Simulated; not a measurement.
# 1T-HgBrI bilayer (like faces together) in a perpendicular field, part 2 of 3

Wanted: the out-of-plane response of the 1T-HgBrI bilayer (like faces together). A positive field points along +c.

Plane-wave DFT, PBE-D3(BJ), built-in PAW (the session's first sound run).

So far. Step 2 (Relaxing the slab): The lattice constant a goes from 3.576 to 4.192 Å.

## (3) Atoms held, field 0, start network

A sawtooth potential applies the field, turning back in the middle of the vacuum. With the dipole correction the typed value is the field outside the slab. The induced dipole is small, so the SCF threshold is tight.

The cell differs from the one that the last finished run ended in (c 49.594 → 27.645 Å).

The input, input.yaml:

```yaml
crystal:
  lattice:
    - [4.1916621002, 0.0, 0.0]
    - [-2.0958310501, 3.6300858629, 0.0]
    - [0.0, 0.0, 27.6450707582]
  atoms:
    - { symbol: I, position: [0.6666666667, 0.3333333333, 0.3255553252] }
    - { symbol: Hg, position: [0.0, 0.0, 0.3901976834] }
    - { symbol: Br, position: [0.3333333333, 0.6666666667, 0.4463143328] }
    - { symbol: I, position: [0.0, 0.0, 0.6744446748] }
    - { symbol: Hg, position: [0.3333333333, 0.6666666667, 0.6098245307] }
    - { symbol: Br, position: [0.6666666667, 0.3333333333, 0.5536278657] }
kpoints:
  mp_grid: { grid: [18, 18, 1] }
  band_path:
    path: [[0, 0, 0], [0.5, 0, 0], [0.33333333, 0.33333333, 0], [0, 0, 0]]
    npoints: 16
hamiltonian:
  xc: pbe
  dispersion: d3bj
scf:
  occupations: { method: fermi_dirac, width: 0.02585 }
  convergence: { dr2_threshold: 1.0e-10 }
efield:
  axis: 3
  dipole_correction: true
  ramp_position: 0.97
  ramp_width: 0.06
  amplitude: 0
output:
  dos: { projected: true, e_range: [-6, 5] }
  bader: true
  write_potential: true
  write_density: true
  volumetric_format: npy
  elf: true
```

The run is started by

```sh
$ dft run input.yaml --threads 4 --pin off --max-ram 12288MiB --backend cpu --events-out ev --progress --plain --runs-dir out
```

Numbers of over 12 decimals in the logs are rounded to 6 here.

Log:

```text
[...]
Crystal: 6 atoms, lattice volume = 420.650 Å³
Basis set: ecut = 420 eV, 8115 PW (Γ)
Bands: 53, of which v1, the nominal top of the filled ones, is band 44 counted from 1 (43 counted from 0)
Symmetry: 6 space group operations
[...]
k-points: 37 of 324 (time reversal used)
[...]
SCF iter   1: F=—  HF=-48222.523534 eV  |F-HF|=—  |Δ(HF+E_count)|=         —  Δρ=1.10e-3  dr2=3.47e-2  ethr=1.77e-3  p=-0.000 e·Å  D=-5.43e-5 V/Å  ΔV_dip=0.00 eV  dr2_dipole=1.47e-6  V_vac-E_F(+/−)=5.23/5.23 eV  ⟨swp⟩=15.0  Hψ=11021  notcnv=0  defer=19
efield: sawtooth ramp at fractional position 0.9700 (set: `efield.ramp_position`, or a place that a band, a saddle search or an elastic batch's reference lends), width 0.0600; the density the first Hamiltonian is built on has a dipole p = -0.000 e·Å; the dipole correction subtracts the counter field D = -5.43e-5 V/Å, which shifts the + side's vacuum level by +0.00 eV against the − side's; the planar-averaged density in the ramp window peaks in size at 7.4e-6 e/Å³
[...]
SCF iter   2: F=—  HF=-48222.526545 eV  |F-HF|=—  |Δ(HF+E_count)|=   3.01e-3  Δρ=6.32e-4  dr2=1.02e-2  ethr=3.94e-5  p=0.000 e·Å  D=1.77e-4 V/Å  ΔV_dip=-0.00 eV  dr2_dipole=4.84e-6  V_vac-E_F(+/−)=5.34/5.34 eV  ⟨swp⟩=3.6  Hψ=3657  notcnv=0  defer=151
[...]
SCF iter  12: F=-48222.525362 eV  HF=-48222.525362 eV  |F-HF|=8.00e-11  |Δ(HF+E_count)|=  3.64e-11  Δρ=2.43e-8  dr2=4.19e-12  ethr=1.00e-12  p=0.002 e·Å  D=7.15e-4 V/Å  ΔV_dip=-0.02 eV  dr2_dipole=4.55e-13  V_vac-E_F(+/−)=5.27/5.29 eV  ⟨swp⟩=2.1  Hψ=3680  notcnv=0
SCF 1 converged in 12 iterations: F = -48222.525362 eV  dr2 = 4.19e-12
[...]
NSCF: frozen V_eff on 49 k-points
efield: sawtooth ramp at fractional position 0.9700 (kept from the solve that this one continues, or follows in the run), width 0.0600; the density the first Hamiltonian is built on has a dipole p = 0.002 e·Å; the dipole correction subtracts the counter field D = 7.15e-4 V/Å, which shifts the + side's vacuum level by -0.02 eV against the − side's; the planar-averaged density in the ramp window peaks in size at 8.5e-6 e/Å³
WARN: The output density's exchange-correlation potential varies sharply where the density is thin. Do not read a vacuum level from v_tot or v_xc, or from such a field of the output density. On a cell that repeats whose density bears no net charge and no dipole along the vacuum's axis use v_es (v_loc + v_h of the components); under efield.dipole_correction with no amplitude use v_es + v_field, which holds any externa [...]
SCF converged after 12 iterations
Free energy (F): -48222.525362 eV
[...]
Internal energy: -48222.525362 eV  (E = F + TS)
E sigma→0 (E₀):  -48222.525362 eV
Fermi energy:    0.365317 eV
Dipole field:    D = 0.000715 V/Å  (p = 0.001662 e·Å, saw-weighted, corrected)
Work function:   Φ+ = 5.2738 eV   Φ− = 5.2935 eV
Levels:          The Fermi level and band energies are counted from a zero that moves with the ramp; work functions are not
[...]
--- Band table (eV; the first three rows and the last of 37) ---
  k-point 0: bands = [... 40 lower, -0.4066, -0.4066, -0.3782, -0.3782, 1.0693, 1.6898, 4.1440, 4.1637, ... 5 higher]
  k-point 1: bands = [... 40 lower, -0.5275, -0.4959, -0.4242, -0.3944, 1.1780, 1.7302, 4.2715, 4.2916, ... 5 higher]
  k-point 2: bands = [... 40 lower, -0.8134, -0.7891, -0.4715, -0.4369, 1.4245, 1.8084, 4.5817, 4.5975, ... 5 higher]
  k-point 36: bands = [... 40 lower, -1.3882, -1.2902, -1.0053, -0.8888, 1.7030, 1.7067, 5.5143, 5.5734, ... 5 higher]
--- Bader charges: 6 sites ---
  site symbol  charge [e]  shift [e]
     0      I     -0.2148     0.0000
     1     Hg      0.5661     0.0000
     2     Br     -0.3524     0.0000
     3      I     -0.2148     0.0000
     4     Hg      0.5670     0.0000
     5     Br     -0.3512     0.0000
  estimated error of the sums over rays = 3.4e-4 e
```

Elapsed: 51 s, on 4 threads of Intel Xeon Platinum 8375C at 2.90GHz (Ice Lake), shared host; peak memory 1.4 GiB.

This step gave:

| Property | Result |
| --- | --- |
| gap on the k-mesh | 1.447 eV |
| dipole along the normal | 0.001662 e·Å |
| gap along the path | 1.447 eV |
| smallest direct gap along the path | 1.447 eV |
| ionisation energy, upper face | 6.017 eV |
| electron affinity, upper face | 4.570 eV |
| gap, the smaller of path and mesh | 1.447 eV |

Running mean over a fixed 2.7 Å (it still follows the layers) of the planar mean; the ramp of the sawtooth is left out. Table of electron's electrostatic potential energy less the Fermi level by z:

```csv
z (Å),electron's electrostatic potential energy less the Fermi level (eV)
3.5,5.29
4.0,5.29
4.5,5.29
5.0,5.29
5.5,5.28
6.0,5.24
6.5,5.06
7.0,4.36
7.5,3.22
8.0,2.06
8.5,0.762
9.0,-0.659
9.5,-2.28
10.0,-3.15
10.5,-3.55
11.0,-4.32
11.5,-4.77
12.0,-3.54
12.5,-1.60
13.0,-0.0983
13.5,0.864
14.0,1.00
14.5,0.219
15.0,-1.09
15.5,-3.00
16.0,-4.61
16.5,-4.55
17.0,-3.76
17.5,-3.28
18.0,-2.66
18.5,-1.17
19.0,0.373
19.5,1.66
20.0,2.88
20.5,4.02
21.0,4.92
21.5,5.19
22.0,5.26
22.5,5.27
23.0,5.27
23.5,5.27
24.0,5.27
```

The density of states has structure finer than the step of the table below, so its rows give means over 0.25 eV, whole bins alone (the curve runs from -6 to 2.68 eV). Peaks (eV: height): -5.090: 17.1, -2.770: 12.2, -2.550: 11.7, -1.530: 12.1, -1.310: 15.2, -1.230: 12.9, 1.280: 11.7.

Table of density of states by energy, zero at the Fermi level of the run, which the smearing sets inside the gap; means over each step:

```csv
energy (eV),density of states (states/eV a cell)
-5.50,0
-5.25,1.77
-5.00,9.64
-4.75,3.91
-4.50,0.339
-4.25,0
-4.00,0.442
-3.75,3.30
-3.50,4.89
-3.25,3.48
-3.00,5.61
-2.75,8.86
-2.50,9.53
-2.25,5.94
-2.00,4.27
-1.75,4.32
-1.50,9.93
-1.25,10.4
-1.00,6.56
-0.75,1.45
-0.50,0
-0.25,0
0.00,0
0.25,0
0.50,0
0.75,0.663
1.00,3.14
1.25,7.56
1.50,4.22
1.75,0
```

Projected DOS per atom over height of the atomic layer and energy from the Fermi level. Layers: I Hg Br Br Hg I from below.

Ten even steps from '_' (0.00 states/eV) to '@' (3.08 states/eV), each cell a mean:
```
____________
____________
____________
--++::::++--
__..____::..
____________
____________
____________
..__________
%%__::::__%%
@@..****..@@
::__----__::
--__****__--
++__%%%%__++
--__==++__--
::__----__::
..__..::__..
____________
__..____..__
::**----**::
____________
____________
```
Columns: height of the atomic layer (Å) from 9 to 18.6 (not evenly spaced); rows upwards: energy from the Fermi level (eV) from -5.96 to 2.68.

Electronic bands along the path, in eV, zero at the Fermi level of the run, which the smearing sets inside the gap:

```csv
point,band 41,band 42,band 43,band 44,band 45,band 46,band 47,band 48
Γ,-0.77,-0.77,-0.74,-0.74,0.70,1.32,3.78,3.80
halfway,-1.78,-1.35,-1.00,-0.93,1.33,1.46,4.26,4.57
M,-1.42,-1.27,-1.14,-1.02,0.75,0.93,4.24,4.45
halfway,-1.59,-1.46,-1.33,-1.24,1.12,1.19,4.88,5.08
K,-1.75,-1.66,-1.37,-1.25,1.34,1.34,5.15,5.21
halfway,-1.58,-1.49,-1.34,-1.07,1.42,1.51,4.82,4.98
Γ,-0.77,-0.77,-0.74,-0.74,0.70,1.32,3.78,3.80
```

Valence density in the ca plane at fractional y = 0.000, with atoms of Hg and I within 0.2 Å of it. It is the smooth field of the valence electrons, not physical close to the nuclei.

Ten steps, logarithmic in the rise over the least value, from '0' (0 e/Å³) to '9' (16 e/Å³), each cell a mean:
```
00000000000000001268986210000000000001237996
00000000000000001246764200000000000001134664
00000000000000111123332110000000000001122332
00000000000001111111111111000001111111111111
00000000000001222110001121100011222122110000
00000000000001222110001121100011222222110000
00000000000001122111111111100001111111111110
00000000000000111112221111000000111111112222
00000000000000001134543110000000000001123443
00000000000000001257875210000000000001236885
00000000000000001369996310000000000001247997
```
Columns run along c (16.0 Å, from fractional 0.13 to 0.71 of the cell), rows up along a (4.2 Å). Atoms in or near the plane, at fractional coordinates: Hg at (0.39, 0.00), I at (0.67, 0.00).

Electrostatic potential energy in the ca plane at fractional y = 0.000, with atoms of Hg and I within 0.2 Å of it. With pseudopotentials it is smooth inside the atoms' cores, unlike the true potential.

Ten even steps from '0' (-30 eV) to '9' (6 eV), each cell a mean:
```
99999999999999998610001689999999999999745994
99999999999999999840004899999999999999863443
99999999999999999886568899999999999999986557
99999999999999888898889999999999999888898889
99999999999999878899999989999999888888899999
99999999999998878899999988999999888887899999
99999999999999888899999999999999988888899999
99999999999999999988788999999999999998988778
99999999999999999863236899999999999999874335
99999999999999999720002799999999999999843663
99999999999999998600000689999999999999736995
```
Columns run along c (16.0 Å, from fractional 0.13 to 0.71 of the cell; values clipped at the 3rd and 97th percentile), rows up along a (4.2 Å). Atoms in or near the plane, at fractional coordinates: Hg at (0.39, 0.00), I at (0.67, 0.00).

ELF in the ca plane at fractional y = 0.000, with atoms of Hg and I within 0.2 Å of it. It is the smooth field of the valence electrons, not physical close to the nuclei.

Ten even steps from '0' (0.00) to '9' (0.75), each cell a mean:
```
00000000000000002357875310000000000014885336
00000000000001112246664211000000100002787778
00000000000134554223432233210013431111378899
00000000002468998532212577620037763222235787
00000000013689999841014799730158974222222222
00000000013689999851015899830159984222211110
00000000012579998731113688720148874222223555
00000000001256776422222355410025542111258999
00000000000012332234543211100001211012588889
00000000000000011356765310000000000003886457
00000000000000002367976320000000000015874445
```
Columns run along c (16.0 Å, from fractional 0.13 to 0.71 of the cell), rows up along a (4.2 Å). Atoms in or near the plane, at fractional coordinates: Hg at (0.39, 0.00), I at (0.67, 0.00).

The gap is 1.45 eV, with the valence edge 6.02 eV and the conduction edge 4.57 eV under the upper vacuum level. Spin-orbit coupling, left out in this run, matters for the bands of elements this heavy.

## (4) Atoms held, field 0.05 V/Å

Changes to input.yaml since step 3:

```diff
@@ -28,6 +28,4 @@
   ramp_width: 0.06
-  amplitude: 0
+  amplitude: 0.05
 output:
-  dos: { projected: true, e_range: [-6, 5] }
-  bader: true
   write_potential: true
@@ -35,2 +33 @@
   volumetric_format: npy
-  elf: true
```

Log:

```text
[...]
Crystal: 6 atoms, lattice volume = 420.650 Å³
Basis set: ecut = 420 eV, 8115 PW (Γ)
Bands: 53, of which v1, the nominal top of the filled ones, is band 44 counted from 1 (43 counted from 0)
Symmetry: 6 space group operations
[...]
k-points: 37 of 324 (time reversal used)
[...]
k-point 0: bands = [... 40 lower, -0.4226, -0.4226, -0.3623, -0.3623, 1.0674, 1.6913, 4.1237, 4.1831, ... 5 higher]
  k-point 1: bands = [... 40 lower, -0.5426, -0.4809, -0.4397, -0.3789, 1.1760, 1.7319, 4.2509, 4.3113, ... 5 higher]
  k-point 2: bands = [... 40 lower, -0.8304, -0.7722, -0.4857, -0.4228, 1.4219, 1.8106, 4.5578, 4.6202, ... 5 higher]
  k-point 36: bands = [... 40 lower, -1.3702, -1.3204, -0.9685, -0.9130, 1.6728, 1.7366, 5.5345, 5.5470, ... 5 higher]
[key lines of the parts left out:]
SCF converged after 12 iterations
Free energy (F): -48222.526546 eV
Fermi energy:    0.370626 eV
Dipole field:    D = 0.019673 V/Å  (p = 0.045733 e·Å, saw-weighted, corrected)
```

It took 27 s on 4 threads; peak memory 1.4 GiB; 1.8 min of CPU time.

The dipole is 0.0457 e·Å, 0.0441 e·Å from its value without field, and the gap 1.430 eV.

## (5) Single point, field -0.05 V/Å

Changes to input.yaml since step 4:

```diff
@@ -28,3 +28,3 @@
   ramp_width: 0.06
-  amplitude: 0.05
+  amplitude: -0.05
 output:
```

Log:

```text
[...]
Crystal: 6 atoms, lattice volume = 420.650 Å³
Basis set: ecut = 420 eV, 8115 PW (Γ)
Bands: 53, of which v1, the nominal top of the filled ones, is band 44 counted from 1 (43 counted from 0)
Symmetry: 6 space group operations
[...]
k-points: 37 of 324 (time reversal used)
[...]
k-point 0: bands = [... 40 lower, -0.4424, -0.4424, -0.3426, -0.3426, 1.0673, 1.6917, 4.1099, 4.1974, ... 5 higher]
  k-point 1: bands = [... 40 lower, -0.5619, -0.4616, -0.4594, -0.3593, 1.1757, 1.7324, 4.2375, 4.3250, ... 5 higher]
  k-point 2: bands = [... 40 lower, -0.8482, -0.7540, -0.5048, -0.4038, 1.4210, 1.8118, 4.5464, 4.6313, ... 5 higher]
  k-point 36: bands = [... 40 lower, -1.4088, -1.2599, -1.0423, -0.8621, 1.6691, 1.7404, 5.4800, 5.6117, ... 5 higher]
[key lines of the parts left out:]
SCF converged after 12 iterations
Free energy (F): -48222.526380 eV
Fermi energy:    0.375523 eV
Dipole field:    D = -0.018240 V/Å  (p = -0.042402 e·Å, saw-weighted, corrected)
```

Run time: 26 s. Hardware: 4 threads; peak memory 1.4 GiB.

The dipole is -0.0424 e·Å, -0.0441 e·Å from its value without field, and the gap 1.410 eV.

## (6) Single point, field 0.1 V/Å

Changes to input.yaml since step 5:

```diff
@@ -26,5 +26,5 @@
   dipole_correction: true
-  ramp_position: 0.97
-  ramp_width: 0.06
-  amplitude: -0.05
+  ramp_position: 0.9671
+  ramp_width: 0.0658
+  amplitude: 0.1
 output:
```

Log:

```text
[...]
Crystal: 6 atoms, lattice volume = 420.650 Å³
Basis set: ecut = 420 eV, 8115 PW (Γ)
Bands: 53, of which v1, the nominal top of the filled ones, is band 44 counted from 1 (43 counted from 0)
Symmetry: 6 space group operations
[...]
k-points: 37 of 324 (time reversal used)
[...]
k-point 0: bands = [... 40 lower, -0.4605, -0.4605, -0.3249, -0.3249, 1.0617, 1.6962, 4.0869, 4.2176, ... 5 higher]
  k-point 1: bands = [... 40 lower, -0.5799, -0.4774, -0.4441, -0.3418, 1.1697, 1.7373, 4.2136, 4.3458, ... 5 higher]
  k-point 2: bands = [... 40 lower, -0.8669, -0.7357, -0.5224, -0.3866, 1.4135, 1.8182, 4.5191, 4.6547, ... 5 higher]
  k-point 36: bands = [... 40 lower, -1.3554, -1.3505, -0.9341, -0.9318, 1.6388, 1.7700, 5.4952, 5.5777, ... 5 higher]
[key lines of the parts left out:]
SCF converged after 12 iterations
Free energy (F): -48222.529935 eV
Fermi energy:    0.384319 eV
Dipole field:    D = 0.038634 V/Å  (p = 0.089810 e·Å, saw-weighted, corrected)
```

Wall time 29 s (4 threads); peak memory 1.4 GiB; 1.9 min of CPU time.

The dipole is 0.0898 e·Å, 0.0881 e·Å from its value without field, and the gap 1.387 eV.

## (7) Single point, field 0.2 V/Å

Changes to input.yaml since step 6:

```diff
@@ -28,3 +28,3 @@
   ramp_width: 0.0658
-  amplitude: 0.1
+  amplitude: 0.2
 output:
```

Log:

```text
[...]
Crystal: 6 atoms, lattice volume = 420.650 Å³
Basis set: ecut = 420 eV, 8115 PW (Γ)
Bands: 53, of which v1, the nominal top of the filled ones, is band 44 counted from 1 (43 counted from 0)
Symmetry: 6 space group operations
[...]
k-points: 37 of 324 (time reversal used)
[...]
k-point 0: bands = [... 40 lower, -0.5379, -0.5379, -0.2494, -0.2494, 1.0399, 1.7149, 4.0083, 4.2855, ... 5 higher]
  k-point 1: bands = [... 40 lower, -0.6567, -0.5545, -0.3690, -0.2665, 1.1459, 1.7581, 4.1325, 4.4135, ... 5 higher]
  k-point 2: bands = [... 40 lower, -0.9394, -0.6620, -0.5987, -0.3120, 1.3821, 1.8466, 4.4242, 4.6912, ... 5 higher]
  k-point 36: bands = [... 40 lower, -1.4104, -1.3395, -0.9630, -0.8592, 1.5704, 1.8359, 5.4152, 5.6305, ... 5 higher]
[key lines of the parts left out:]
SCF converged after 13 iterations
Free energy (F): -48222.543327 eV
Fermi energy:    0.404782 eV
Dipole field:    D = 0.076589 V/Å  (p = 0.178044 e·Å, saw-weighted, corrected)
```

Run time: 33 s. Hardware: 4 threads; peak memory 1.4 GiB.

The dipole is 0.178 e·Å, 0.176 e·Å from its value without field, and the gap 1.289 eV.

## (8) Atoms held, field 0.3 V/Å

Changes to input.yaml since step 7:

```diff
@@ -26,6 +26,8 @@
   dipole_correction: true
-  ramp_position: 0.9671
-  ramp_width: 0.0658
-  amplitude: 0.2
+  ramp_position: 0.9645
+  ramp_width: 0.071
+  amplitude: 0.3
 output:
+  dos: { projected: true, e_range: [-6, 5] }
+  bader: true
   write_potential: true
@@ -33 +35,2 @@
   volumetric_format: npy
+  elf: true
```

Log:

```text
[...]
Crystal: 6 atoms, lattice volume = 420.650 Å³
Basis set: ecut = 420 eV, 8115 PW (Γ)
Bands: 53, of which v1, the nominal top of the filled ones, is band 44 counted from 1 (43 counted from 0)
Symmetry: 6 space group operations
[...]
k-points: 37 of 324 (time reversal used)
[...]
k-point 36: bands = [... 40 lower, -1.4693, -1.3460, -0.9700, -0.7879, 1.5018, 1.9004, 5.3337, 5.6652, ... 5 higher]
--- Bader charges: 6 sites ---
  site symbol  charge [e]  shift [e]
     0      I     -0.2352     0.0000
     1     Hg      0.5670     0.0000
     2     Br     -0.3405     0.0000
     3      I     -0.1942     0.0000
     4     Hg      0.5653     0.0000
     5     Br     -0.3625     0.0000
  estimated error of the sums over rays = 3.3e-4 e
[key lines of the parts left out:]
SCF converged after 13 iterations
Free energy (F): -48222.565548 eV
Fermi energy:    0.416061 eV
Dipole field:    D = 0.114607 V/Å  (p = 0.266423 e·Å, saw-weighted, corrected)
```

Elapsed: 39 s, on 4 threads; peak memory 1.4 GiB; 2.5 min of CPU time.

The dipole is 0.266 e·Å, 0.265 e·Å from its value without field, and the gap 1.181 eV.

## (9) Response, atoms held

This step: plane-wave DFT, PBE-D3(BJ), built-in PAW; response to a field along the normal, atoms held.

The dipoles give the slope, and the difference of two potentials shows where the field is screened.

This step gave:

```
equivalent conductor thickness p/(ε₀AE) : 10.48 Å
distance between the outer atoms        : 9.645 Å
```

Dipole of the cell against applied field:

```csv
applied field (V/Å),dipole of the cell (e·Å)
-0.050,-0.0424
0.000,0.00166
0.050,0.0457
0.100,0.0898
0.200,0.178
0.300,0.266
```

Local field over the applied field, running mean. From the potentials at -0.05 and 0.05 V/Å; running mean over 2.5 Å. The local field over applied field by z:

```csv
z (Å),local field over applied field
4.5,0.998
5.0,0.995
5.5,0.985
6.0,0.958
6.5,0.895
7.0,0.775
7.5,0.614
8.0,0.437
8.5,0.272
9.0,0.149
9.5,0.0931
10.0,0.0840
10.5,0.0884
11.0,0.0989
11.5,0.119
12.0,0.156
12.5,0.225
13.0,0.308
13.5,0.362
14.0,0.369
14.5,0.329
15.0,0.249
15.5,0.172
16.0,0.126
16.5,0.103
17.0,0.0898
17.5,0.0842
18.0,0.0878
18.5,0.126
19.0,0.230
19.5,0.387
20.0,0.563
20.5,0.731
21.0,0.866
21.5,0.944
22.0,0.980
22.5,0.993
23.0,0.998
23.5,0.999
```

Electrons, planar mean, per unit field. Induced electron density against z:

```csv
z (Å),induced electron density (e/Å³ per V/Å)
5,2.1e-5
6,2.0e-4
7,0.00136
8,0.00332
9,7.6e-4
10,-6.5e-4
11,4.4e-4
12,-4.6e-4
13,-0.00208
14,8.7e-4
15,0.00135
16,-2.3e-4
17,4.1e-4
18,4.0e-5
19,-0.00134
20,-0.00315
21,-7.2e-4
22,-9.2e-5
23,-9.0e-6
```

The smaller of the gaps on the path and on the k-mesh, counted as 0 under 0.03 eV. Table of gap by applied field:

```csv
applied field (V/Å),gap (eV)
-0.050,1.41
0.000,1.45
0.050,1.43
0.100,1.39
0.200,1.29
0.300,1.18
```

By hand: between -0.05 and 0.05 V/Å the dipole changes by 0.08814 e·Å, a slope of 0.8814 e·Å²/V. A perfect conductor of thickness t has p = ε₀AEt, so t = 180.95 × 0.8814 / 15.216 = 10.48 Å (e/ε₀ = 180.95 V·Å, A in Å²).

The induced dipole is that of a conductor 10.48 Å thick.

(Part 2 of 3 ends here.)

[Logs are printed without paths, hosts, clocks, repeated set-up lines and the standing remarks that a program may print on its own settings, such as how far it seeks lower states.]

[Hosts, paths, dates, database ids (printed as entryN), source tags and the programs' standing remarks are cut or masked in the printed files.]

[Maps of the electrostatic potential energy from the program leave out the sawtooth potential of an applied field or a dipole correction, so their vacuum need not be flat; planar profiles and work functions include it.]
